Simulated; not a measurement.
# The I–V curve of a HfN/WSe2/NbC junction, part 3 of 5

Aim: the current through HfN/WSe2/NbC at finite bias, with the potential solved under that bias. The lower electrode is HfN rock salt(111), the upper one NbC rock salt(111); the barrier is WSe2 3R layers (two layers in the relaxed core). In the first transport cell, after relaxation, the nearest pair of electrode and barrier is N–Se at 3.48 Å, at a slant, too long for a bond, at the lower face and Nb–Se at 2.64 Å, along the normal, at the upper one. A gap without bonds adds to the barrier. All share a net of side 3.3 Å, which strains the lower electrode by +3.0 %, the upper one by +3.7 % and the barrier by +0.0 %, against typed lattice constants near PBE's. The first steps treat the bulk electrodes alone.

PBE+D3(BJ) DFT, plane waves, PAW files (the session's first sound run).

So far. Step 4 (Relaxation): The largest force component on a free atom ends at 0.015 eV/Å. At one or more of this run's solves the program warned of density in the dipole ramp over its bound, where dipole, forces and levels can be off.

## 5. The voltage sweep

This step: PBE DFT, plane waves, PAW files; current against voltage, self-consistent between two reservoirs.

System of this step: HfN/WSe2/NbC. The cell holds 43 atoms: 9 N, 8 Hf, 6 Se, 3 W, 9 Nb and 8 C. Cell: a = 3.300 Å, b = 3.300 Å, c = 74.951 Å, α = 90.0°, β = 90.0°, γ = 120.0°. Regions: left electrode, 17 atoms (9 N and 8 Hf); barrier, 9 atoms (6 Se and 3 W); right electrode, 17 atoms (9 Nb and 8 C). Vacuum lies along c.

Under bias the potential drop changes the barrier, so density and potential are solved anew at each voltage between two reservoirs. The leads must hold the reservoirs as well as the screening charge.

Contents of input.yaml:

```yaml
crystal:
  lattice:
    - [3.3, 0.0, 0.0]
    - [-1.65, 2.8578838325, 0.0]
    - [0.0, 0.0, 74.9512097226]
  atoms:
    - { symbol: "N", position: [0.0, 0.0, 0.0933940896] }
    - { symbol: Hf, position: [0.33333333, 0.66666667, 0.1103379877] }
    - { symbol: "N", position: [0.66666667, 0.33333333, 0.1272818858] }
    - { symbol: Hf, position: [0.0, 0.0, 0.1442257839] }
    - { symbol: "N", position: [0.33333333, 0.66666667, 0.161169682] }
    - { symbol: Hf, position: [0.66666667, 0.33333333, 0.1781135801] }
    - { symbol: "N", position: [0.0, 0.0, 0.1950574782] }
    - { symbol: Hf, position: [0.33333333, 0.66666667, 0.2120013763] }
    - { symbol: "N", position: [0.66666667, 0.33333333, 0.2289452744] }
    - { symbol: Hf, position: [0.0, 0.0, 0.2458891725] }
    - { symbol: "N", position: [0.33333333, 0.66666667, 0.2628330706] }
    - { symbol: Hf, position: [0.66666667, 0.33333333, 0.2797769687] }
    - { symbol: "N", position: [0.0, 0.0, 0.2967208668] }
    - { symbol: Hf, position: [0.33333333, 0.66666667, 0.3136647649] }
    - { symbol: "N", position: [0.66666667, 0.33333333, 0.330608663] }
    - { symbol: Hf, position: [0.0, 0.0, 0.3475525611] }
    - { symbol: "N", position: [0.33333333, 0.66666667, 0.3573633246] }
    - { symbol: Se, position: [0.66666667, 0.33333333, 0.3962398371] }
    - { symbol: W, position: [0.33333333, 0.66666667, 0.4186335644] }
    - { symbol: Se, position: [0.66666667, 0.33333333, 0.4409711826] }
    - { symbol: Se, position: [0.33333333, 0.66666667, 0.4809870711] }
    - { symbol: W, position: [0.0, 0.0, 0.5033205551] }
    - { symbol: Se, position: [0.33333333, 0.66666667, 0.5256581733] }
    - { symbol: Se, position: [0.0, 0.0, 0.5656740618] }
    - { symbol: W, position: [0.66666667, 0.33333333, 0.5880075458] }
    - { symbol: Se, position: [0.0, 0.0, 0.6106611025] }
    - { symbol: Nb, position: [0.0, 0.0, 0.6458502586] }
    - { symbol: C, position: [0.33333333, 0.66666667, 0.6582539544] }
    - { symbol: Nb, position: [0.66666667, 0.33333333, 0.6748107515] }
    - { symbol: C, position: [0.0, 0.0, 0.6913675485] }
    - { symbol: Nb, position: [0.33333333, 0.66666667, 0.7079243456] }
    - { symbol: C, position: [0.66666667, 0.33333333, 0.7244811427] }
    - { symbol: Nb, position: [0.0, 0.0, 0.7410379397] }
    - { symbol: C, position: [0.33333333, 0.66666667, 0.7575947368] }
    - { symbol: Nb, position: [0.66666667, 0.33333333, 0.7741515338] }
    - { symbol: C, position: [0.0, 0.0, 0.7907083309] }
    - { symbol: Nb, position: [0.33333333, 0.66666667, 0.807265128] }
    - { symbol: C, position: [0.66666667, 0.33333333, 0.823821925] }
    - { symbol: Nb, position: [0.0, 0.0, 0.8403787221] }
    - { symbol: C, position: [0.33333333, 0.66666667, 0.8569355192] }
    - { symbol: Nb, position: [0.66666667, 0.33333333, 0.8734923162] }
    - { symbol: C, position: [0.0, 0.0, 0.8900491133] }
    - { symbol: Nb, position: [0.33333333, 0.66666667, 0.9066059104] }
kpoints:
  mp_grid: { grid: [12, 12, 1] }
scf:
  occupations: { method: fermi_dirac, width: 0.1 }
  max_iter: 150
hamiltonian:
  xc: pbe
output:
  current_voltage:
    bias: [0.2, 0.5, -0.2, -0.5]
    kmesh: [18, 18]
    leads: [[7, 9], [34, 36]]
    electrode_ends: [16, 26]
  write_potential: true
  write_density: true
  volumetric_format: npy
  elf: true
```

Command:

```console
dft run input.yaml --threads 4 --pin off --max-ram 16384MiB --backend cpu --events-out ev --progress --plain --runs-dir out
```

Numbers of over 12 decimals in the logs are rounded to 6 here.

Output:

```text
[...]
Crystal: 43 atoms, lattice volume = 706.866 Å³
Basis set: ecut = 420 eV, 14087 PW (Γ)
Bands: 324, of which v1, the nominal top of the filled ones, is band 270 counted from 1 (269 counted from 0)
Symmetry: 6 space group operations
[...]
k-points: 19 of 144 (time reversal used)
[...]
SCF iter   1: F=—  HF=-236213.675640 eV  |F-HF|=—  |Δ(HF+E_count)|=         —  Δρ=2.87e-2  dr2=2.47e3  ethr=1.77e-3  ⟨swp⟩=7.2  Hψ=24160  notcnv=0  defer=13
[...]
SCF iter  16: F=-236208.841540 eV  HF=-236208.841540 eV  |F-HF|=1.27e-8  |Δ(HF+E_count)|=   6.04e-8  Δρ=1.03e-6  dr2=3.87e-8  ethr=1.85e-11  ⟨swp⟩=16.2  Hψ=24752  notcnv=0
SCF 1 converged in 16 iterations: F = -236208.841540 eV  dr2 = 3.87e-8
[...]
bias +0 V, iteration  1: dr2 2.14e-2 eV, mean Fermi level 13.7166 eV
bias +0 V, iteration  2: dr2 4.28e-3 eV, mean Fermi level 13.7164 eV
bias +0 V, iteration  3: dr2 8.41e-4 eV, mean Fermi level 13.7179 eV
bias +0 V, iteration  4: dr2 7.83e-4 eV, mean Fermi level 13.7178 eV
bias +0 V, iteration  5: dr2 8.76e-5 eV, mean Fermi level 13.7182 eV
bias +0 V, iteration  6: dr2 2.63e-5 eV, mean Fermi level 13.7186 eV
bias +0 V, iteration  7: dr2 3.55e-6 eV, mean Fermi level 13.7187 eV
bias +0 V, iteration  8: dr2 3.86e-7 eV, mean Fermi level 13.7188 eV
bias +0 V, iteration  9: dr2 2.01e-7 eV, mean Fermi level 13.7189 eV
bias +0 V, iteration 10: dr2 3.91e-8 eV, mean Fermi level 13.7189 eV
bias +0.2 V, iteration  1: dr2 3.77e1 eV, mean Fermi level 13.7459 eV
bias +0.2 V, iteration  2: dr2 9.97e0 eV, mean Fermi level 13.7382 eV
bias +0.2 V, iteration  3: dr2 1.53e-1 eV, mean Fermi level 13.7232 eV
bias +0.2 V, iteration  4: dr2 1.77e-2 eV, mean Fermi level 13.7269 eV
bias +0.2 V, iteration  5: dr2 2.55e-3 eV, mean Fermi level 13.7255 eV
bias +0.2 V, iteration  6: dr2 4.97e-4 eV, mean Fermi level 13.7252 eV
bias +0.2 V, iteration  7: dr2 5.96e-5 eV, mean Fermi level 13.7250 eV
bias +0.2 V, iteration  8: dr2 1.27e-5 eV, mean Fermi level 13.7250 eV
bias +0.2 V, iteration  9: dr2 3.33e-6 eV, mean Fermi level 13.7249 eV
bias +0.2 V, iteration 10: dr2 4.90e-7 eV, mean Fermi level 13.7249 eV
bias +0.2 V, iteration 11: dr2 6.67e-8 eV, mean Fermi level 13.7249 eV
bias +0.5 V, iteration  1: dr2 9.04e0 eV, mean Fermi level 13.7478 eV
bias +0.5 V, iteration  2: dr2 3.89e0 eV, mean Fermi level 13.7489 eV
bias +0.5 V, iteration  3: dr2 2.37e-1 eV, mean Fermi level 13.7340 eV
bias +0.5 V, iteration  4: dr2 8.17e-2 eV, mean Fermi level 13.7410 eV
bias +0.5 V, iteration  5: dr2 4.98e-2 eV, mean Fermi level 13.7417 eV
bias +0.5 V, iteration  6: dr2 1.61e-2 eV, mean Fermi level 13.7429 eV
bias +0.5 V, iteration  7: dr2 3.10e-3 eV, mean Fermi level 13.7431 eV
bias +0.5 V, iteration  8: dr2 5.10e-4 eV, mean Fermi level 13.7433 eV
bias +0.5 V, iteration  9: dr2 4.33e-5 eV, mean Fermi level 13.7433 eV
bias +0.5 V, iteration 10: dr2 1.63e-5 eV, mean Fermi level 13.7434 eV
bias +0.5 V, iteration 11: dr2 3.28e-6 eV, mean Fermi level 13.7436 eV
bias +0.5 V, iteration 12: dr2 1.40e-6 eV, mean Fermi level 13.7437 eV
bias +0.5 V, iteration 13: dr2 8.05e-7 eV, mean Fermi level 13.7437 eV
bias +0.5 V, iteration 14: dr2 2.44e-7 eV, mean Fermi level 13.7437 eV
bias +0.5 V, iteration 15: dr2 9.80e-8 eV, mean Fermi level 13.7437 eV
bias -0.2 V, iteration  1: dr2 3.34e-2 eV, mean Fermi level 13.7054 eV
bias -0.2 V, iteration  2: dr2 4.11e-2 eV, mean Fermi level 13.7016 eV
bias -0.2 V, iteration  3: dr2 3.37e-2 eV, mean Fermi level 13.7075 eV
bias -0.2 V, iteration  4: dr2 2.05e-2 eV, mean Fermi level 13.7100 eV
[...]
bias -0.5 V, iteration  5: dr2 3.25e-3 eV, mean Fermi level 13.7188 eV
bias -0.5 V, iteration  6: dr2 1.46e-3 eV, mean Fermi level 13.7178 eV
bias -0.5 V, iteration  7: dr2 1.79e-3 eV, mean Fermi level 13.7139 eV
bias -0.5 V, iteration  8: dr2 5.48e-4 eV, mean Fermi level 13.7157 eV
bias -0.5 V, iteration  9: dr2 2.23e-4 eV, mean Fermi level 13.7160 eV
bias -0.5 V, iteration 10: dr2 4.14e-5 eV, mean Fermi level 13.7164 eV
bias -0.5 V, iteration 11: dr2 5.07e-6 eV, mean Fermi level 13.7168 eV
bias -0.5 V, iteration 12: dr2 1.64e-6 eV, mean Fermi level 13.7167 eV
bias -0.5 V, iteration 13: dr2 9.81e-7 eV, mean Fermi level 13.7167 eV
bias -0.5 V, iteration 14: dr2 3.36e-7 eV, mean Fermi level 13.7167 eV
bias -0.5 V, iteration 15: dr2 1.51e-7 eV, mean Fermi level 13.7167 eV
bias -0.5 V, iteration 16: dr2 4.15e-8 eV, mean Fermi level 13.7167 eV
transmission: 227 of 2257 steps passed
transmission: 455 of 2257 steps passed
[...]
transmission: 2294 of 2294 steps passed
WARN: The output density's exchange-correlation potential varies sharply where the density is thin. Do not read a vacuum level from v_tot or v_xc, or from such a field of the output density. On a cell that repeats whose density bears no net charge and no dipole along the vacuum's axis use v_es (v_loc + v_h of the components); under efield.dipole_correction with no amplitude use v_es + v_field, which holds any externa [...]
SCF converged after 16 iterations
Free energy (F): -236208.841540 eV
[...]
Internal energy: -236208.394607 eV  (E = F + TS)
E sigma→0 (E₀):  -236208.618074 eV
Entropy (-TS):   -0.446933 eV (-10.394 meV/atom)
Fermi energy:    13.716888 eV
[...]
--- Band table (eV; the first three rows and the last of 19) ---
  k-point 0: bands = [... 266 lower, 13.2761, 13.3493, 13.3493, 13.3796, 13.4692, 13.4692, 13.7319, 13.7644, ... 50 higher]
  k-point 1: bands = [... 266 lower, 13.3118, 13.3726, 13.3867, 13.5171, 13.5522, 13.5899, 13.5998, 13.6464, ... 50 higher]
  k-point 2: bands = [... 266 lower, 13.1874, 13.2537, 13.3336, 13.4047, 13.5428, 13.6171, 13.7965, 13.9447, ... 50 higher]
  k-point 18: bands = [... 266 lower, 14.0858, 14.0909, 14.1761, 14.1819, 14.1866, 14.2113, 14.3357, 14.4171, ... 50 higher]
--- Current–voltage curve ---
  leads      : [7, 9] from 7.00 to 26.05 and [34, 36] from 49.34 to 67.95 Å, reservoirs outside 19.12 and 56.11
  electrodes : end at 26.78 and 48.41 Å
  density    : 378 bands, filled at a thermal energy of 1.000e-1 eV; current at 300 K
  bias (V)   current (A)   every other point   every other energy   edges, levels   drop (V)   electrons moved   misfit (meV)   iterations
        +0      0.0000e0            0.0000e0             0.0000e0        0.0000e0     +0.000            0.00e0           70.4   10
      +0.2    5.2294e-10          5.2751e-10           5.2292e-10      7.3389e-14     +0.199           1.27e-3           71.6   11
      +0.5     1.4998e-9           1.5080e-9            1.5001e-9      2.7054e-13     +0.496           4.70e-3           73.3   15
      -0.2   -5.8538e-10         -5.4937e-10          -5.9320e-10      2.3244e-12     -0.198          -6.66e-4           70.5   12
      -0.5    -1.4841e-9          -1.2695e-9           -1.4619e-9      4.1462e-13     -0.495          -1.13e-3           70.5   16
  At 0 V the conductance is 2.6420e-9 S, 2.8014e10 S/m².
  At 0.2, 0.5, -0.2, -0.5 V, more electrons lie in bound states, which couple to no lead and are filled by their side, than have moved since 0 V: before a thin film that holds them the field can be low. See output.current_voltage.electrode_ends.
```

Run time: 1.6 h. Hardware: 4 threads of Arm Neoverse V1, shared host; peak memory 9 GiB.

Numbers from this step:

```yaml
free_energy: -236208.8415 eV
fermi_energy: 13.72 eV
conductance_at_zero_bias: 2.80e10 S/m²
```

Checks by voltage:

```csv
bias (V),current density (ampere/m²),current on every other mesh point (ampere),drop across the junction (V),electrons moved,electrons in bound states,"misfit, lower lead (eV)","misfit, upper lead (eV)",iterations
-0.5,-1.57e10,-1.27e-9,-0.4951,-0.001134,0.01228,0.03637,0.07055,16
-0.2,-6.21e9,-5.49e-10,-0.198,-6.66e-4,0.007773,0.03852,0.07046,12
0,0,0,0,0,0,0.04042,0.07041,10
0.2,5.54e9,5.28e-10,0.1986,0.001275,0.01305,0.04057,0.07156,11
0.5,1.59e10,1.51e-9,0.4963,0.004696,0.03531,0.0409,0.0733,15
```

Cell area 9.431 Å^2. Current through one cell against bias:

```csv
bias (V),current through one cell (nA)
-0.500,-1.48
-0.200,-0.585
0.000,0
0.200,0.523
0.500,1.50
```

Bias 0 V. Transmission and channels, zone mean against energy, zero at the mean Fermi level:

```csv
energy (eV),transmission,"channels, left","channels, right"
-0.259,3.8e-5,1.31,1.29
-0.233,5.8e-5,1.35,1.29
-0.207,8.2e-5,1.35,1.29
-0.181,5.6e-5,1.35,1.33
-0.155,3.3e-5,1.35,1.33
-0.129,3.1e-5,1.35,1.33
-0.103,3.7e-5,1.31,1.37
-0.078,4.6e-5,1.35,1.39
-0.052,7.7e-5,1.35,1.39
-0.026,3.1e-5,1.35,1.37
0.000,3.0e-5,1.35,1.39
0.026,3.1e-5,1.39,1.39
0.052,3.2e-5,1.39,1.40
0.078,3.4e-5,1.39,1.44
0.103,3.5e-5,1.39,1.40
0.129,3.7e-5,1.44,1.40
0.155,3.9e-5,1.39,1.40
0.181,4.2e-5,1.39,1.44
0.207,4.5e-5,1.39,1.44
0.233,4.7e-5,1.43,1.46
0.259,4.9e-5,1.44,1.54
```

Bias 0.5 V. Transmission and channels, zone mean against energy, zero at the mean Fermi level:

```csv
energy (eV),transmission,"channels, left","channels, right"
-0.517,9.1e-5,0.954,1.26
-0.465,2.3e-4,0.954,1.29
-0.414,1.2e-4,1.05,1.33
-0.362,2.7e-4,1.09,1.33
-0.310,3.5e-5,1.09,1.40
-0.259,2.6e-5,1.18,1.37
-0.233,2.6e-5,1.18,1.42
-0.181,3.7e-5,1.22,1.44
-0.129,3.0e-5,1.22,1.40
-0.078,3.1e-5,1.20,1.40
-0.026,3.5e-5,1.29,1.44
0.000,4.0e-5,1.31,1.5
0.026,3.5e-5,1.35,1.54
0.078,3.8e-5,1.35,1.56
0.129,4.1e-5,1.31,1.57
0.181,5.0e-5,1.35,1.61
0.233,5.6e-5,1.35,1.65
0.259,5.2e-5,1.35,1.67
0.310,5.1e-5,1.39,1.67
0.362,6.9e-5,1.39,1.71
0.414,1.1e-4,1.39,1.73
0.465,2.2e-4,1.39,1.69
0.517,3.9e-4,1.46,1.71
```

Bias -0.5 V. The transmission and channels, zone mean by energy, zero at the mean Fermi level:

```csv
energy (eV),transmission,"channels, left","channels, right"
-0.517,6.6e-4,1.29,1.14
-0.465,3.9e-5,1.35,1.17
-0.414,4.4e-5,1.35,1.17
-0.362,3.0e-5,1.31,1.17
-0.310,1.1e-5,1.35,1.17
-0.259,1.2e-5,1.35,1.23
-0.233,2.1e-5,1.35,1.23
-0.207,4.1e-5,1.39,1.24
-0.181,1.3e-5,1.39,1.24
-0.129,3.0e-5,1.39,1.24
-0.078,2.5e-5,1.39,1.26
-0.026,3.3e-5,1.43,1.26
0.000,5.0e-5,1.44,1.29
0.026,7.3e-5,1.46,1.29
0.078,3.8e-5,1.52,1.33
0.129,3.9e-5,1.52,1.33
0.181,4.3e-5,1.56,1.39
0.233,4.7e-5,1.52,1.37
0.259,5.1e-5,1.54,1.42
0.310,6.4e-5,1.56,1.44
0.362,7.5e-5,1.63,1.40
0.414,8.6e-5,1.69,1.40
0.465,9.9e-5,1.65,1.44
0.517,1.2e-4,1.65,1.54
```

Table of Hartree potential energy less that at 0 V, planar mean by z:

```csv
z (Å),0.2 V (eV),0.5 V (eV),-0.2 V (eV),-0.5 V (eV)
2.5,0.0384,0.105,-0.0349,-0.0827
5.0,0.0824,0.216,-0.0795,-0.194
7.5,0.106,0.275,-0.103,-0.253
10.0,0.106,0.274,-0.103,-0.253
12.5,0.106,0.275,-0.103,-0.252
15.0,0.106,0.274,-0.101,-0.249
17.5,0.106,0.274,-0.0988,-0.243
20.0,0.106,0.274,-0.101,-0.249
22.5,0.106,0.276,-0.103,-0.252
25.0,0.102,0.260,-0.100,-0.249
27.5,0.0923,0.223,-0.0953,-0.240
30.0,0.0553,0.0862,-0.0765,-0.208
32.5,0.0505,0.0717,-0.0728,-0.200
35.0,0.0146,-0.00281,-0.0307,-0.0950
37.5,-0.00483,-0.0433,-0.00831,-0.0389
40.0,-0.0183,-0.0709,0.00757,0.00282
42.5,-0.0792,-0.195,0.0802,0.200
45.0,-0.0855,-0.208,0.0877,0.221
47.5,-0.0944,-0.226,0.0978,0.249
50.0,-0.0937,-0.225,0.0972,0.247
52.5,-0.0939,-0.225,0.0974,0.247
55.0,-0.0932,-0.223,0.0976,0.248
57.5,-0.0901,-0.215,0.0973,0.247
60.0,-0.0930,-0.222,0.0974,0.248
62.5,-0.0943,-0.226,0.0974,0.248
65.0,-0.0936,-0.225,0.0975,0.248
67.5,-0.0937,-0.225,0.0973,0.247
70.0,-0.0899,-0.215,0.0941,0.240
72.5,-0.0493,-0.115,0.0537,0.139
```

ELF in the ca plane at fractional y = 0.000, with atoms of N and Hf and W and Se and Nb and C within 0.2 Å of it. It is the smooth field of the valence electrons, not physical close to the nuclei.

Values, 5 rows by 16 columns, each cell a mean:
```
0.19 0.63 0.67 0.26 0.16 0.63 0.58 0.06 0.05 0.16 0.23 0.34 0.19 0.12 0.03 0.18
0.15 0.26 0.36 0.14 0.36 0.21 0.34 0.28 0.26 0.62 0.40 0.23 0.56 0.55 0.13 0.57
0.20 0.18 0.16 0.21 0.47 0.25 0.59 0.39 0.36 0.75 0.48 0.25 0.68 0.70 0.19 0.69
0.15 0.37 0.52 0.13 0.29 0.29 0.32 0.19 0.19 0.50 0.34 0.24 0.45 0.42 0.09 0.46
0.22 0.66 0.60 0.32 0.14 0.70 0.67 0.05 0.03 0.08 0.20 0.38 0.13 0.06 0.02 0.12
```
Columns run along c (16.0 Å, from fractional 0.27 to 0.48 of the cell), rows up along a (3.3 Å). Atoms in or near the plane, at fractional coordinates: N at (0.30, 0.00), Hf at (0.35, 0.00).

Electrostatic potential energy in the ca plane at fractional y = 0.000, with atoms of N and Hf and W and Se and Nb and C within 0.2 Å of it. With pseudopotentials it is smooth inside the atoms' cores, unlike the true potential.

Ten even steps from '0' (-29 eV) to '9' (21 eV), each cell a mean:
```
99999999999999999710178888740000478888610168
99999999999999999975688888763113678877764677
99999999999999999999877778876556787766778776
99999999999999999999875567888778887655677765
99999999999999999999865567888888887655677765
99999999999999999999876677887667787766678776
99999999999999999988887778875334788777777777
99999999999999999841378888751001578888731378
99999999999999999700068888740110378888600068
```
Columns run along c (16.0 Å, from fractional 0.00 to 0.21 of the cell; values clipped at the 3rd and 97th percentile), rows up along a (3.3 Å). Atoms in or near the plane, at fractional coordinates: N at (0.09, 0.00), Hf at (0.14, 0.00), N at (0.20, 0.00).

Valence density in the ca plane at fractional y = 0.000, with atoms of N and Hf and W and Se and Nb and C within 0.2 Å of it. It is the smooth field of the valence electrons, not physical close to the nuclei.

Ten steps, logarithmic in the rise over the least value, from '0' (0 e/Å³) to '9' (33 e/Å³), each cell a mean:
```
10000013687311012588521245653100123332100012
10000001344211111344210134432100112221100011
11100000111111111111100012221111111111111111
11100000001111211100000000111111211111121111
11110000000012211000000000111112211011221111
11100000011111111111000001111111111111111111
11000001232211111232210023321111112221110111
10000012576311012466421145542100123332100012
10000013798421012699621245553100123332100013
```
Columns run along c (16.0 Å, from fractional 0.52 to 0.73 of the cell), rows up along a (3.3 Å). Atoms in or near the plane, at fractional coordinates: Se at (0.57, 0.00), Se at (0.61, 0.00), Nb at (0.65, 0.00), C at (0.69, 0.00).

All 5 points reached self-consistency. On every other mesh point the currents change by up to 14 %. The leads' potential repeats within 73 meV, on the large side, so longer leads could move the currents.

[end of part 3 of 5]

[Logs are printed without paths, hosts, clocks, repeated set-up lines and the standing remarks that a program may print on its own settings, such as how far it seeks lower states.]

[Hosts, paths, dates, database ids (printed as entryN), source tags and the programs' standing remarks are cut or masked in the printed files.]
